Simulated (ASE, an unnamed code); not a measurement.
# Convergence of a linear-scaling basis for twisted 1T-MgBr2 bilayer, 87.80° (78 atoms), part 2 of 2

Wanted: errors and times of a linear-scaling basis for twisted 1T-MgBr2 bilayer, 87.80° (78 atoms). A setting counts as converged where the r.m.s. difference of forces stays under 1 % of the r.m.s. force.

unnamed code; Kohn-Sham DFT, PBE+D3(BJ), PAW (set soft_2), plane waves.

The cell: 26 Mg and 52 Br. Beside vacuum, support functions can miss their usual error bounds without a warning. Only the Γ point is sampled, in a cell whose shortest periodic width is 12 Å.

So far: The structure; Plane-wave single point.

## 3. Distances and neighbours

These statistics describe the geometry on which the runs were made.

Normalised to the volume that the atoms fill. Pair distribution functions g(r), in bins of 0.2 Å:

| r (Å) | total | Br-Br | Br-Mg | Mg-Mg |
| --- | --- | --- | --- | --- |
| 2.60 | 5.15 | 0.00 | 11.60 | 0.00 |
| 2.80 | 0.10 | 0.00 | 0.22 | 0.00 |
| 3.00 | 0.00 | 0.00 | 0.00 | 0.00 |
| 3.20 | 0.09 | 0.21 | 0.00 | 0.00 |
| 3.40 | 0.10 | 0.23 | 0.00 | 0.00 |
| 3.60 | 0.14 | 0.32 | 0.00 | 0.00 |
| 3.80 | 5.16 | 8.71 | 0.00 | 11.50 |
| 4.00 | 0.11 | 0.24 | 0.00 | 0.00 |
| 4.20 | 0.07 | 0.15 | 0.00 | 0.00 |
| 4.40 | 0.06 | 0.14 | 0.00 | 0.00 |
| 4.60 | 1.85 | 0.20 | 3.96 | 0.00 |
| 4.80 | 0.22 | 0.16 | 0.33 | 0.00 |
| 5.00 | 0.16 | 0.08 | 0.28 | 0.00 |
| 5.20 | 0.19 | 0.20 | 0.24 | 0.00 |
| 5.40 | 0.81 | 1.55 | 0.28 | 0.00 |
| 5.60 | 0.15 | 0.14 | 0.21 | 0.00 |
| 5.80 | 0.16 | 0.08 | 0.29 | 0.00 |
| 6.00 | 2.24 | 0.18 | 4.85 | 0.00 |
| 6.20 | 0.24 | 0.24 | 0.20 | 0.39 |
| 6.40 | 0.32 | 0.40 | 0.24 | 0.37 |
| 6.60 | 2.42 | 4.14 | 0.24 | 4.33 |
| 6.80 | 0.28 | 0.36 | 0.20 | 0.33 |
| 7.00 | 0.26 | 0.27 | 0.18 | 0.53 |
| 7.20 | 0.27 | 0.30 | 0.23 | 0.29 |
| 7.40 | 0.24 | 0.26 | 0.18 | 0.47 |
| 7.60 | 1.22 | 1.73 | 0.22 | 3.22 |
| 7.80 | 0.32 | 0.27 | 0.37 | 0.28 |

Bonds by pair of elements; cutoffs follow the first minimum of g(r), held within bounds set by covalent radii, and pairs that aren't listed don't count as bonded:

| pair A-B | cutoff (Å) | bonds | mean length (Å) | spread (Å) | shortest (Å) | B about A | A about B |
| --- | --- | --- | --- | --- | --- | --- | --- |
| Br-Mg | 3.08 | 156 | 2.67 | 0.015 | 2.63 | 3 | 6 |

How many atoms have how many bonded neighbours:

| element | mean | 3 | 6 |
| --- | --- | --- | --- |
| Br | 3 | 52 | 0 |
| Mg | 6 | 0 | 26 |

Bond angles, per cent of each kind in bins of 5°:

| angle (°) | Br-Mg-Br | Mg-Br-Mg |
| --- | --- | --- |
| 85–90 | 39.7 | 0.0 |
| 90–95 | 40.3 | 100.0 |
| 95–100 | 0.0 | 0.0 |
| 100–105 | 0.0 | 0.0 |
| 105–110 | 0.0 | 0.0 |
| 110–115 | 0.0 | 0.0 |
| 115–120 | 0.0 | 0.0 |
| 120–125 | 0.0 | 0.0 |
| 125–130 | 0.0 | 0.0 |
| 130–135 | 0.0 | 0.0 |
| 135–140 | 0.0 | 0.0 |
| 140–145 | 0.0 | 0.0 |
| 145–150 | 0.0 | 0.0 |
| 150–155 | 0.0 | 0.0 |
| 155–160 | 0.0 | 0.0 |
| 160–165 | 0.0 | 0.0 |
| 165–170 | 0.0 | 0.0 |
| 170–175 | 0.0 | 0.0 |
| 175–180 | 20.0 | 0.0 |

Bond angles (no mean is given where the spread exceeds 20°):

| angle | count | mean (°) | spread (°) |
| --- | --- | --- | --- |
| Br-Mg-Br | 390 | - | - |
| Mg-Br-Mg | 156 | 91.5 | 0.4 |

By these cutoffs all Br atoms have 3 and all Mg atoms have 6 bonded neighbours.

Local excerpt of 14 atoms (numbers count through the whole input) about Br32, which bears the longest force; x, y, z are measured from there.

| atom | x | y | z | distance (Å) | bonds | Löwdin charge (e) | Fx | Fy | Fz (eV/Å) |
| --- | --- | --- | --- | --- | --- | --- | --- | --- | --- |
| Br32 | 0.00 | 0.00 | 0.00 | 0.00 | 3 | -0.61 | -0.033 | -0.087 | -0.605 |
| Mg31 | -0.53 | -2.14 | -1.51 | 2.67 | 6 | 1.41 | 0.053 | 0.064 | 0.040 |
| Mg34 | -1.60 | 1.53 | -1.52 | 2.68 | 6 | 1.41 | 0.087 | 0.000 | 0.093 |
| Mg4 | 2.14 | 0.63 | -1.51 | 2.70 | 6 | 1.41 | -0.086 | -0.093 | 0.013 |
| Br48 | 0.20 | 0.40 | 3.12 | 3.15 | 3 | -0.61 | -0.012 | 0.148 | 0.497 |
| Br36 | 0.53 | 2.13 | -3.00 | 3.72 | 3 | -0.61 | 0.022 | 0.006 | -0.180 |
| Br24 | -2.11 | -0.60 | -3.00 | 3.72 | 3 | -0.61 | -0.024 | -0.026 | -0.183 |
| Br33 | 1.59 | -1.52 | -3.02 | 3.74 | 3 | -0.62 | 0.033 | -0.009 | -0.047 |
| Br20 | -2.63 | -2.73 | 0.00 | 3.79 | 3 | -0.61 | -0.125 | -0.062 | -0.079 |
| Br5 | 2.64 | 2.74 | 0.00 | 3.81 | 3 | -0.61 | 0.030 | 0.078 | -0.089 |
| Br29 | 1.05 | -3.66 | -0.01 | 3.81 | 3 | -0.61 | 0.068 | -0.022 | 0.057 |
| Br2 | 3.71 | -0.91 | -0.02 | 3.82 | 3 | -0.61 | 0.066 | -0.020 | -0.018 |
| Br35 | -1.06 | 3.67 | -0.02 | 3.82 | 3 | -0.61 | 0.059 | 0.047 | -0.069 |
| Br23 | -3.71 | 0.94 | -0.01 | 3.83 | 3 | -0.61 | -0.024 | 0.069 | -0.047 |

The column of bonds counts only the pairs Br-Mg within 3.08 Å; other neighbours, such as metal atoms beside each other in a compound, aren't counted, and periodic images can show an atom twice.

## 4. Support functions medium

With localised support functions most steps grow linearly with size, though the diagonalisation grows faster unless the density matrix is cut; this run measures error and cost at this size.

This step: Kohn-Sham DFT, PBE+D3(BJ), PAW (set soft_2), localised support functions (medium) (unnamed code).

Input file input.yaml:

```yaml
crystal:
  lattice:
    - [13.7732, 0.0, 0.0]
    - [-6.8866, 11.92794, 0.0]
    - [0.0, 0.0, 21.12]
  atoms:
    [... the 78 atom lines of step 2 ...]
kpoints:
  mp_grid: { grid: [1, 1, 1] }
hamiltonian:
  xc: pbe
  dispersion: d3bj
scf:
  occupations: { method: fixed }
  eigensolver: { kind: { support_functions: { accuracy: medium } } }
  mixing: { beta: 0.2 }
  max_iter: 150
output:
  forces: true
  eigenvalues: true
```

The run is started by

```console
$ dft run input.yaml --threads 8 --pin off --max-ram 15872MiB --backend cpu --events-out ev --progress --plain --runs-dir out
```

Numbers of over 12 decimals in the logs are rounded to 6 here.

What it wrote:

```text
Warning: scf.eigensolver.kind.support_functions: disabling space-group detection — the functions' gradient is summed over unrotated k-points, so no spatial operation reduces the k-mesh or symmetrises the density; time reversal is kept, so that k and −k are solved as one point where they differ and the mesh holds both, and exact exchange and, on two spinor components, a DFT+U term hold to it where the run has them: [...]
settings of this run that can trade accuracy for cost: scf.eigensolver.kind.support_functions [...]
[...]
Crystal: 78 atoms, lattice volume = 3469.718 Å³
Basis set: ecut = 420 eV, 67691 PW (Γ), exchange–correlation on 192×192×288 points (8 copies of the dense FFT grid, shifted against one another)
Bands: 375, of which v1, the nominal top of the filled ones, is band 312 counted from 1 (311 counted from 0)
Symmetry: 1 space group operations
k-points: 1
[...]
SCF iter   1: F=—  HF=-194866.764787 eV  |F-HF|=—  |Δ(HF+E_count)|=         —  Δρ=2.05e-2  dr2=3.40e1  ethr=1.00e-1
[...]
SCF iter  16: F=-194877.907694 eV  HF=-194877.907695 eV  |F-HF|=9.76e-7  |Δ(HF+E_count)|=   5.02e-4  Δρ=6.87e-6  dr2=1.02e-6  ethr=7.62e-10
SCF 1 converged in 16 iterations: F = -194877.919893 eV  dr2 = 1.02e-6
[...]
SCF converged after 16 iterations
Stability not checked: this state was not tested for a lower state beside it, because the mixer in use, unlike msr1, does not test its closes by its own steps (another_mixer; see scf.mixing.algorithm and scf.lower_state_search)
Free energy (F): -194877.919893 eV
[...]
Internal energy: -194877.919893 eV  (E = F + TS)
E sigma→0 (E₀):  -194877.919893 eV
Fermi energy:    -1.247249 eV
[...]
--- Forces (eV/Å), atoms counted from 1 ---
  atom   1  Mg     0.04634094     0.14272994     0.04808052
  atom   2  Br     0.06559682    -0.01993198    -0.01860843
  atom   3  Br    -0.03843393    -0.06535280    -0.05880339
  atom   4  Mg    -0.08547402    -0.09294111     0.01264732
  atom   5  Br     0.02964768     0.07820567    -0.08981475
  atom   6  Br    -0.04873781     0.10323475    -0.10058865
  atom   7  Mg     0.04922245     0.02727975     0.07654288
  atom   8  Br    -0.05941464    -0.15921527    -0.13369345
  atom   9  Br     0.00016824    -0.05293773    -0.07711456
  atom  10  Mg    -0.04402463     0.01155982    -0.05044268
  atom  11  Br     0.14534259     0.02162156    -0.35353317
  atom  12  Br     0.03175445     0.08196224    -0.09594757
  atom  13  Mg     0.01953929    -0.10829194     0.05983797
  atom  14  Br    -0.08401619    -0.11212567    -0.03631867
[...]
atom  77  Br     0.00255415    -0.02478439     0.10137146
  atom  78  Br    -0.09055718    -0.18206597     0.46742683
  max |Σ_I F_I| component: 6.65e-4 eV/Å
--- Band table (eV) ---
[...]
```

Elapsed: 2 min, on 8 threads of Arm Neoverse V2, shared host; peak memory 5.6 GiB; 16 min of CPU time.

The program notes that the band table was not solved further than the SCF left it and it switched symmetry off.

Keys that differ from the reference: support_functions.accuracy = "medium", scf.max_iter = 150 and scf.mixing.beta = 0.2.

Forces differ from the reference by 0.29 meV/Å r.m.s., 0.25 % of their size, well within a tolerance of 1 %; the energy by -0.66 meV/atom. It took 2 min and 16 cycles; the reference's time can't be set against it, since the two runs asked for unlike analyses.

## 5. Cost against change

Differences are against the plane-wave reference (Kohn-Sham DFT, PBE+D3(BJ), PAW (set soft_2), plane waves), whose r.m.s. force component is 0.115 eV/Å. Energies are set beside the reference only for runs with its functional, potentials and electron count. Times are for 8 threads of Arm Neoverse V2, shared host. The reference's time includes the DOS and grids, which some other runs skip.

| run | Δ force, r.m.s. (meV/Å) | share of r.m.s. force (%) | Δ energy (meV/atom) | Δ gap (eV) | cycles | time | host memory (GiB) |
| --- | --- | --- | --- | --- | --- | --- | --- |
| reference | - | - | - | - | 7 | 30 s | 3.8 |
| support functions medium | 0.29 | 0.252 | -0.664 | -6.0e-4 | 16 | 2 min | 5.6 |

## 6. Results

| Item | Value |
| --- | --- |
| free energy per atom | -2498.4342 eV/atom |
| r.m.s. force component | 0.1149 eV/Å |
| gap (highest filled to lowest empty level) | 4.571 eV |
| potential in mid-vacuum, over the Fermi level | 7.158 eV |
| wall time of the 2 DFT runs | 2.5 min |

Against plane waves at 420 eV, the forces differ by 0.29 meV/Å (0.25 %) with support functions medium. At 78 atoms the run with support functions medium takes roughly 4.0 times the time of plane waves (whose run also made extra analyses, so the like-for-like ratio is larger), in 16 SCF cycles against 7. Differences between support functions and plane waves include what basis error the plane-wave run still has.

The highest filled and lowest empty levels differ by 4.57 eV at Γ alone; the mesh holds the band edges only if they fold onto it, so the gap at this level can be narrower or closed, while semilocal functionals tend to narrow gaps against experiment. The potential stands 7.16 eV above the highest filled level over the upper face and 7.15 eV under the lower one, a reading of the ionisation potential at this level on the run's k-points. With the cutoffs above, all Br atoms have 3 and all Mg atoms have 6 bonded neighbours.

What to keep in mind: The geometry was built by rule, was displaced at random and isn't relaxed at this level: its force components are 0.11 eV/Å r.m.s.

[Logs are printed without paths, hosts, clocks, repeated set-up lines and the standing remarks that a program may print on its own settings, such as how far it seeks lower states.]

[Hosts, paths, dates, database ids (printed as entryN), source tags and the programs' standing remarks are cut or masked in the printed files.]
